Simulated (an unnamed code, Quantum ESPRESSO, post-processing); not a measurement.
# Calculated records

```cif
data_na
_symmetry_space_group_name_H-M 'P 1'
_symmetry_Int_Tables_number 1
_cell_length_a 4.2000
_cell_length_b 3.6373
_cell_length_c 36.6683
_cell_angle_alpha 90.000
_cell_angle_beta 90.000
_cell_angle_gamma 54.736
_cell_volume 457.38
loop_
_atom_site_label
_atom_site_type_symbol
_atom_site_fract_x
_atom_site_fract_y
_atom_site_fract_z
_atom_site_occupancy
Na1 Na 0.00000 0.00000 0.00000 1
Na2 Na 0.50000 0.00000 0.08099 1
Na3 Na 0.00000 0.00000 0.16198 1
Na4 Na 0.50000 0.00000 0.24298 1
Na5 Na 0.00000 0.00000 0.32397 1
Na6 Na 0.50000 0.00000 0.40496 1
Na7 Na 0.00000 0.00000 0.51405 1
Na8 Na 0.50000 0.00000 0.59504 1
Na9 Na 0.00000 0.00000 0.67603 1
Na10 Na 0.50000 0.00000 0.75702 1
Na11 Na 0.00000 0.00000 0.83802 1
Na12 Na 0.50000 0.00000 0.91901 1
_calc_subject 'Ballistic transmission: vacuum gap of 4.0 Å between two Na(110) faces'
_calc_method 'plane-wave DFT, PBE, GBRV ultrasoft pseudopotentials (and 3 further levels or steps)'
_calc_program 'Quantum ESPRESSO 7.5, the unnamed code and post-processing'
_calc_settings_of_one_run 'cutoff 40 Ry, smearing, Marzari-Vanderbilt smearing, smearing width 0.01 Ry, SCF threshold 1.00e-7 Ry, gbrv-pbe-1.5 potentials, 7×8×1 k-mesh, mpi ranks 2, pools 2, omp threads 1'
_calc_notes 'The mean rests on 21 distinct points, the heaviest weighing 0.06, and the mesh was not tested, so even the second digit is unsure. The geometry is as built, not relaxed, and the leads are short. Semilocal functionals lack the image potential in a vacuum gap.'
_calc_conductance_from_t_at_the_fermi_level_a_cell '0.632 G₀'
_calc_conductance_per_area '392 S/μm²'
_calc_lead_channels_per_spin '0.86'
_calc_the_same_conductance_by_dft '0.633 G₀'
```

Measured cost of this study's runs, whether or not they are used above (PBE, Na, 12 atoms), on shared hosts:

| program | run | k-mesh | cutoff | hardware | wall time |
| --- | --- | --- | --- | --- | --- |
| unnamed code | SCF and transmission | 7×8×1 | 420 eV | 2 threads of Arm Neoverse N1 | 4.3 min |

Each time is that of one step. Some steps read the files of earlier runs, which need not all be listed here.

[Logs are printed without paths, hosts, clocks, repeated set-up lines and the standing remarks that a program may print on its own settings, such as how far it seeks lower states.]

[Hosts, paths, dates, database ids (printed as entryN), source tags and the programs' standing remarks are cut or masked in the printed files.]

[Maps of the electrostatic potential energy from the unnamed code leave out the sawtooth potential of an applied field or a dipole correction, so their vacuum need not be flat; planar profiles and work functions include it.]
